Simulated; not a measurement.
## Generalised stacking fault on (111) (shuffle set) of a GaAs-GaSb solid solution (48 atoms): a reference run and its variants

The cell holds 48 atoms: 24 Ga, 10 Sb and 14 As. Its edges and angles: a = 8.267 Å, b = 7.159 Å, c = 20.600 Å, α = 90.0°, β = 79.4°, γ = 90.0°. It derives from GaAs and GaSb. Zinc-blende GaAs lattice (a = 5.8453 Å, the value set for the mixture), cell with z along [111], 2 x 1 x 2 periods; the third cell vector is tilted by 0.917 of 1/2[1-10] and lengthened by 0 Å, so the cell holds one fault (shuffle set); displaced by a Gaussian of 0.01 Å; 10 of 24 As sites given to Sb at random (lattice constant by Vegard's rule between GaAs and GaSb).

Geometry: as built.

Reference run: Kohn-Sham DFT, PBE, PAW (set soft_2), plane waves, cutoff 420 eV, k-mesh 2×2×1, fermi-dirac smearing of 0.025 eV.

```
r.m.s. force component                           : 0.4944 eV/Å
pressure                                         : 3.534 GPa
spacing of highest filled and lowest empty level : 0.1153 eV
SCF cycles                                       : 8
time                                             : 41 s on 8 threads of AMD EPYC 7R13 (Zen 3), shared host
```

**Question.** The same geometry is run again with each of these changes. How far do the results move, and how long does each run take?
- functional LDA
- support functions low
- support functions high
- Γ point alone

Differences are against the plane-wave reference (Kohn-Sham DFT, PBE, PAW (set soft_2), plane waves), whose r.m.s. force component is 0.494 eV/Å. Energies are set beside the reference only for runs with its functional, potentials and electron count. Times are for 8 threads of AMD EPYC 7R13 (Zen 3), shared host. The reference's time includes the DOS, ELF and grids, which some other runs skip.

```
                   run  Δ force, r.m.s. (meV/Å)  share of r.m.s. force (%)  Δ energy (meV/atom)  Δ pressure (GPa)  cycles     time  host memory (GiB)
             reference                        -                          -                    -                 -       8     41 s                8.1
        functional LDA                     37.5                       7.59                    -             -4.43       8     38 s                8.0
 support functions low                    0.525                      0.106                -1.48            0.0029      12     63 s                2.7
support functions high                    0.092                     0.0185                -1.45           -9.0e-4      18  3.9 min                5.3
         Γ point alone                      201                       40.7                  238             0.818      11    8.9 s                1.8
```

The change to functional LDA moves the forces by 38 meV/Å r.m.s. (7.6 %). Among numerical settings the force difference runs from 0.092 meV/Å (support functions high) to 201 meV/Å (Γ point alone). At 48 atoms the fastest of the runs at a preset level, support functions low, takes roughly 1.5 times the time of plane waves (whose run also made extra analyses, so the like-for-like ratio is larger), in 12 SCF cycles against 8. Differences between support functions and plane waves include what basis error the plane-wave run still has. 

[Logs are printed without paths, hosts, clocks, repeated set-up lines and the standing remarks that a program may print on its own settings, such as how far it seeks lower states.]

[Hosts, paths, dates, database ids (printed as entryN), source tags and the programs' standing remarks are cut or masked in the printed files.]
